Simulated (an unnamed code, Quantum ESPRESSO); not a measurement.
# MgB2 (P6/mmm): zone-centre phonons, part 2 of 3

Aim: the zone-centre modes of MgB2 (P6/mmm).

Quantum ESPRESSO 7.5; DFT LDA, scalar-relativistic, plane waves, PseudoDojo norm-conserving pseudopotentials.

So far. Step 2 (A first look): No gap opens on this mesh, so smearing is kept; the start stands at -7.3 GPa. Step 4 (Self-consistent run for the response): The cell stands at -0.024 GPa, close enough for phonons. The relaxed cell has a = 3.037, c = 3.459 Å (conventional setting).

## 5. Linear response at Γ

At q = 0 one unit cell holds all displacements; symmetry groups them into irreducible representations that are solved one by one. With smeared occupations no response to a homogeneous field can be asked.

The input, ph.in:

```
phonons
&INPUTPH
  prefix       = 'x'
  outdir       = './tmp'
  fildyn       = 'g.dyn'
  tr2_ph       = 1.0d-18
  alpha_mix(1) = 0.4
  nmix_ph      = 8
/
0.000000000000 0.000000000000 0.000000000000
```

Launch:

```console
OMP_NUM_THREADS=1 mpirun -n 8 ph.x -nk 8 -in ph.in > ph.out
```

The program printed:

```text
[banners, grids, parts of the stress and lines that vanish by symmetry left out]
[banner, memory and clock lines left out]
Program PHONON v.7.5

     ./tmp/x.save/

     IMPORTANT: XC functional enforced from input :
     Exchange-correlation= PW
                           (   1   4   0   0   0   0   0)
     Any further DFT definition will be discarded
     Please, verify this is what you really want

     G-vector sticks info

     Reading collected, re-writing distributed wavefunctions in ./tmp/

     Number and degeneracy of irreps per q-point
       N         xq(1)         xq(2)         xq(3)   N irreps
       1   0.000000000   0.000000000   0.000000000       6
        1   2   1   1   2   2

     Calculation of q =    0.0000000   0.0000000   0.0000000

     phonons

     bravais-lattice index     =            4
     lattice parameter (alat)  =       5.7385  a.u.
     unit-cell volume          =     186.4324 (a.u.)^3
     number of atoms/cell      =            3
     number of atomic types    =            2
     kinetic-energy cut-off    =      84.0000  Ry
     charge density cut-off    =     336.0000  Ry
     convergence threshold     =      1.0E-18
     beta                      =       0.4000
     number of iterations used =            8
     Exchange-correlation= PW
                           (   1   4   0   0   0   0   0)

     celldm(1)=    5.73847  celldm(2)=    0.00000  celldm(3)=    1.13921
     celldm(4)=    0.00000  celldm(5)=    0.00000  celldm(6)=    0.00000

     crystal axes: (cart. coord. in units of alat)
               a(1) = (  1.0000  0.0000  0.0000 )
               a(2) = ( -0.5000  0.8660  0.0000 )
               a(3) = (  0.0000  0.0000  1.1392 )

     reciprocal axes: (cart. coord. in units 2 pi/alat)
               b(1) = (  1.0000  0.5774 -0.0000 )
               b(2) = (  0.0000  1.1547  0.0000 )
               b(3) = (  0.0000 -0.0000  0.8778 )

     Atoms inside the unit cell:

     Cartesian axes

     site n.  atom      mass           positions (alat units)
        1  Mg     24.3050   tau(    1) = (    0.00000    0.00000    0.00000  )
        2  B      10.8100   tau(    2) = (   -0.00000    0.57735    0.56960  )
        3  B      10.8100   tau(    3) = (    0.50000    0.28868    0.56960  )

     Computing dynamical matrix for
                    q = (   0.0000000   0.0000000   0.0000000 )

     25 Sym.Ops. (with q -> -q+G )

     G cutoff =  280.2666  (  19407 G-vectors)     FFT grid: ( 36, 36, 40)

     number of k points=   189  Marzari-Vanderbilt smearing, width (Ry)=  0.0200

     PseudoPot. # 1 for Mg read from file:
     ./pseudo/Mg.upf
     Pseudo is Norm-conserving, Zval = 10.0
     Using radial grid of 1510 points,  4 beta functions with:
                l(1) =   0
                l(2) =   0
                l(3) =   1
                l(4) =   1

     PseudoPot. # 2 for B  read from file:
     ./pseudo/B.upf
     Pseudo is Norm-conserving + core correction, Zval =  3.0
     Using radial grid of 1498 points,  4 beta functions with:
                l(1) =   0
                l(2) =   0
                l(3) =   1
                l(4) =   1

     Mode symmetry, D_6h(6/mmm) point group:

     Atomic displacements:
     There are    6 irreducible representations

     Representation     1      1 modes -  To be done

     Representation     2      2 modes -  To be done

     Representation     3      1 modes -  To be done

     Representation     4      1 modes -  To be done

     Representation     5      2 modes -  To be done

     Representation     6      2 modes -  To be done

     Alpha used in Ewald sum =   2.8000

     Representation #   1 mode #   1

     Self-consistent Calculation
      iter #   1   av.it.:   3.8
      thresh= 1.000E-02 alpha_mix =  0.400 |ddv_scf|^2 =  2.718E-08
      iter #   2   av.it.:   9.6
      thresh= 1.649E-05 alpha_mix =  0.400 |ddv_scf|^2 =  7.038E-09
      iter #   3   av.it.:   9.7
      thresh= 8.389E-06 alpha_mix =  0.400 |ddv_scf|^2 =  1.048E-10
      iter #   4   av.it.:   9.5
      thresh= 1.024E-06 alpha_mix =  0.400 |ddv_scf|^2 =  6.332E-13
      iter #   5   av.it.:  10.1
      thresh= 7.957E-08 alpha_mix =  0.400 |ddv_scf|^2 =  3.095E-15
      iter #   6   av.it.:   9.3
      thresh= 5.563E-09 alpha_mix =  0.400 |ddv_scf|^2 =  2.909E-17
      iter #   7   av.it.:  10.1
      thresh= 5.393E-10 alpha_mix =  0.400 |ddv_scf|^2 =  8.250E-20

     End of self-consistent calculation

     Convergence has been achieved

     Representation #   2 modes #   2   3

     Self-consistent Calculation
      iter #   1   av.it.:   5.1
      thresh= 1.000E-02 alpha_mix =  0.400 |ddv_scf|^2 =  1.894E-07
      iter #   2   av.it.:  10.6
      thresh= 4.352E-05 alpha_mix =  0.400 |ddv_scf|^2 =  2.363E-08
      iter #   3   av.it.:  11.2
      thresh= 1.537E-05 alpha_mix =  0.400 |ddv_scf|^2 =  9.182E-11
      iter #   4   av.it.:  10.9
      thresh= 9.583E-07 alpha_mix =  0.400 |ddv_scf|^2 =  6.849E-13
      iter #   5   av.it.:  11.1
      thresh= 8.276E-08 alpha_mix =  0.400 |ddv_scf|^2 =  4.635E-14
      iter #   6   av.it.:  11.9
      thresh= 2.153E-08 alpha_mix =  0.400 |ddv_scf|^2 =  9.879E-17
      iter #   7   av.it.:  11.7
      thresh= 9.939E-10 alpha_mix =  0.400 |ddv_scf|^2 =  1.713E-17
[...]
End of self-consistent calculation

     Convergence has been achieved

     Representation #   3 mode #   4

     Self-consistent Calculation
[...]
End of self-consistent calculation

     Convergence has been achieved

     Representation #   4 mode #   5

     Self-consistent Calculation
[...]
End of self-consistent calculation

     Convergence has been achieved

     Representation #   5 modes #   6   7

     Self-consistent Calculation
[...]
End of self-consistent calculation

     Convergence has been achieved

     Representation #   6 modes #   8   9

     Self-consistent Calculation
[...]
iter #   3   av.it.:  12.2
      thresh= 1.127E-04 alpha_mix =  0.400 |ddv_scf|^2 =  4.991E-09
      iter #   4   av.it.:  12.2
      thresh= 7.064E-06 alpha_mix =  0.400 |ddv_scf|^2 =  2.552E-11
      iter #   5   av.it.:  11.1
      thresh= 5.052E-07 alpha_mix =  0.400 |ddv_scf|^2 =  6.798E-12
      iter #   6   av.it.:  11.9
      thresh= 2.607E-07 alpha_mix =  0.400 |ddv_scf|^2 =  5.014E-15
      iter #   7   av.it.:  12.3
      thresh= 7.081E-09 alpha_mix =  0.400 |ddv_scf|^2 =  4.428E-16
      iter #   8   av.it.:  12.5
      thresh= 2.104E-09 alpha_mix =  0.400 |ddv_scf|^2 =  3.464E-18
      iter #   9   av.it.:  12.7
      thresh= 1.861E-10 alpha_mix =  0.400 |ddv_scf|^2 =  5.319E-21

     End of self-consistent calculation

     Convergence has been achieved

     Number of q in the star =    1
     List of q in the star:
          1   0.000000000   0.000000000   0.000000000

     Diagonalizing the dynamical matrix

     q = (    0.000000000   0.000000000   0.000000000 )

 **************************************************************************
     freq (    1) =       0.182522 [THz] =       6.088289 [cm-1]
     freq (    2) =       0.182522 [THz] =       6.088289 [cm-1]
     freq (    3) =       0.408549 [THz] =      13.627713 [cm-1]
     freq (    4) =      10.401120 [THz] =     346.944032 [cm-1]
     freq (    5) =      10.401120 [THz] =     346.944032 [cm-1]
     freq (    6) =      12.458465 [THz] =     415.569645 [cm-1]
     freq (    7) =      18.476484 [THz] =     616.309153 [cm-1]
     freq (    8) =      18.476484 [THz] =     616.309153 [cm-1]
     freq (    9) =      21.250122 [THz] =     708.827763 [cm-1]
 **************************************************************************

     Mode symmetry, D_6h(6/mmm) point group:

     freq (   1-   2) =          6.1  [cm-1]   --> E_1u            I
     freq (   3-   3) =         13.6  [cm-1]   --> A_2u            I
     freq (   4-   5) =        346.9  [cm-1]   --> E_1u            I
     freq (   6-   6) =        415.6  [cm-1]   --> A_2u            I
     freq (   7-   8) =        616.3  [cm-1]   --> E_2g            R
     freq (   9-   9) =        708.8  [cm-1]   --> B_1g
```

Read from the output:

```yaml
largest_acoustic_frequency_at_the_zone_centre_before_the_sum_rule: 13.63 cm⁻¹
highest_optical_zone_centre_mode_no_lo_to_term: 708.8 cm⁻¹
lowest_optical_zone_centre_mode: 346.9 cm⁻¹
```

The acoustic modes at Γ come out as far as 13.6 cm⁻¹ from zero, where they should vanish, a sizeable error of basis and grid.

## 6. Modes with the sum rule

A rigid shift of the crystal must cost nothing, but grids and finite bases break this; the acoustic sum rule is imposed before the matrix is diagonalised again.

The input, dynmat.in:

```
&INPUT
  fildyn = 'g.dyn'
  asr    = 'crystal'
  fileig = 'dynmat.eig'
/
```

Launch:

```console
dynmat.x -in dynmat.in > dynmat.out
```

The program printed:

```text
[banner, memory and clock lines left out]
Program DYNMAT v.7.5

     Reading Dynamical Matrix from file g.dyn
     ...Force constants read
     ...epsilon and Z* not read (not found on file)
     Acoustic Sum Rule: || Z*(ASR) - Z*(orig)|| =    0.000000E+00
     Acoustic Sum Rule: ||dyn(ASR) - dyn(orig)||=    5.015437E-04
     A direction for q was not specified:TO-LO splitting will be absent

     Polarizability (A^3 units)
     multiply by 1.000000 for Clausius-Mossotti correction
         0.000000    0.000000    0.000000
         0.000000    0.000000    0.000000
         0.000000    0.000000    0.000000

     IR activities are in (D/A)^2/amu units

# mode   [cm-1]    [THz]      IR
    1      0.00    0.0000    0.0000
    2      0.00    0.0000    0.0000
    3      0.00    0.0000    0.0000
    4    347.00   10.4027    0.0000
    5    347.00   10.4027    0.0000
    6    415.77   12.4644    0.0000
    7    616.31   18.4765    0.0000
    8    616.31   18.4765    0.0000
    9    708.83   21.2501    0.0000

[end of the log left out, with the tail of the file of modes that dynmat.x writes under the same name]
```

Read from the output:

```
lowest optical zone-centre mode : 347 cm⁻¹
```

Unit eigenvectors of the mass-weighted matrix after the sum rule; no LO-TO term. Modes at Γ, with each element's share of the kinetic energy:

```
mode  frequency (cm⁻¹)  symmetry  Mg %  B %
   1               0.0  acoustic    53   47
   2               0.0  acoustic    53   47
   3               0.0  acoustic    53   47
   4             347.0       E1u    47   53
   5             347.0       E1u    47   53
   6             415.8       A2u    47   53
   7             616.3       E2g     0  100
   8             616.3       E2g     0  100
   9             708.8       B1g     0  100
```

Displacements in mode 4 (347.0 cm⁻¹), the largest set to 1:
```
Mg1  0.47  0.89  0.00
B2  -0.53 -1.00  0.00
B3  -0.53 -1.00  0.00
```

Displacements in mode 7 (616.3 cm⁻¹), the largest set to 1:
```
Mg1  0.00  0.00  0.00
B2  -0.55  1.00  0.00
B3   0.55 -1.00  0.00
```

The rule moves no optical mode by more than 0.3 cm⁻¹.

## 7. Sum rules set otherwise: a sum rule for molecules or wires on a crystal

This rule also removes rotations, which suits molecules and not a crystal; it is tried to see the harm.

The input, dynmat.in:

```
&INPUT
  fildyn = 'g.dyn'
  asr    = 'zero-dim'
  fileig = 'dynmat.eig'
/
```

Launch:

```console
dynmat.x -in dynmat.in > dynmat.out
```

The program printed:

```text
[banner, memory and clock lines left out]
Program DYNMAT v.7.5

     Reading Dynamical Matrix from file g.dyn
     ...Force constants read
     ...epsilon and Z* not read (not found on file)
     Acoustic Sum Rule: || Z*(ASR) - Z*(orig)|| =    0.000000E+00
     Acoustic Sum Rule: ||dyn(ASR) - dyn(orig)||=    4.846237E-01
     A direction for q was not specified:TO-LO splitting will be absent

     Polarizability (A^3 units)
     multiply by 1.000000 for Clausius-Mossotti correction
         0.000000    0.000000    0.000000
         0.000000    0.000000    0.000000
         0.000000    0.000000    0.000000

     IR activities are in (D/A)^2/amu units

# mode   [cm-1]    [THz]      IR
    1     -0.00   -0.0000    0.0000
    2     -0.00   -0.0000    0.0000
    3     -0.00   -0.0000    0.0000
    4      0.00    0.0000    0.0000
    5      0.00    0.0000    0.0000
    6      0.00    0.0000    0.0000
    7    387.34   11.6122    0.0000
    8    573.80   17.2021    0.0000
    9    616.31   18.4765    0.0000

[end of the log left out, with the tail of the file of modes that dynmat.x writes under the same name]
```

The program raised no error, yet the settings are not those of a careful run.

The fault: a sum rule for molecules or wires on a crystal; 3 optical modes are projected out to zero frequency, as if they were rotations.

For a crystal the rule has to be 'simple' or 'crystal'.

Zone-centre frequencies as printed; negative means imaginary. Modes:

```
mode  frequency (cm⁻¹)
   1                 0
   2                 0
   3                 0
   4                 0
   5                 0
   6                 0
   7             387.3
   8             573.8
   9             616.3
```

## 8. Sum rules set otherwise (asr no)

Without the rule the raw error of the acoustic modes shows.

The input, dynmat.in:

```
&INPUT
  fildyn = 'g.dyn'
  asr    = 'no'
  fileig = 'dynmat.eig'
/
```

Launch:

```console
dynmat.x -in dynmat.in > dynmat.out
```

The program printed:

```text
[banner, memory and clock lines left out]
Program DYNMAT v.7.5

     Reading Dynamical Matrix from file g.dyn
     ...Force constants read
     ...epsilon and Z* not read (not found on file)
     A direction for q was not specified:TO-LO splitting will be absent

     Polarizability (A^3 units)
     multiply by 1.000000 for Clausius-Mossotti correction
         0.000000    0.000000    0.000000
         0.000000    0.000000    0.000000
         0.000000    0.000000    0.000000

     IR activities are in (D/A)^2/amu units

# mode   [cm-1]    [THz]      IR
    1      6.09    0.1825    0.0000
    2      6.09    0.1825    0.0000
    3     13.63    0.4086    0.0000
    4    346.94   10.4011    0.0000
    5    346.94   10.4011    0.0000
    6    415.57   12.4585    0.0000
    7    616.31   18.4765    0.0000
    8    616.31   18.4765    0.0000
    9    708.83   21.2501    0.0000

cm-1]
[end of the log left out, with the tail of the file of modes that dynmat.x writes under the same name]
```

This step gave:

```
lowest optical zone-centre mode : 346.9 cm⁻¹
```

Zone-centre frequencies as printed; negative means imaginary. Modes:

```
mode  frequency (cm⁻¹)
   1              6.09
   2              6.09
   3             13.63
   4             346.9
   5             346.9
   6             415.6
   7             616.3
   8             616.3
   9             708.8
```

Against the first rule no mode moves by more than 13.7 cm⁻¹.

(Continued in part 3 of 3.)

[Host names and launcher messages were left out of these logs when they were recorded.]

[Logs are printed without paths, hosts, clocks, repeated set-up lines and the standing remarks that a program may print on its own settings, such as how far it seeks lower states.]

[Hosts, paths, dates, database ids (printed as entryN), source tags and the programs' standing remarks are cut or masked in the printed files.]
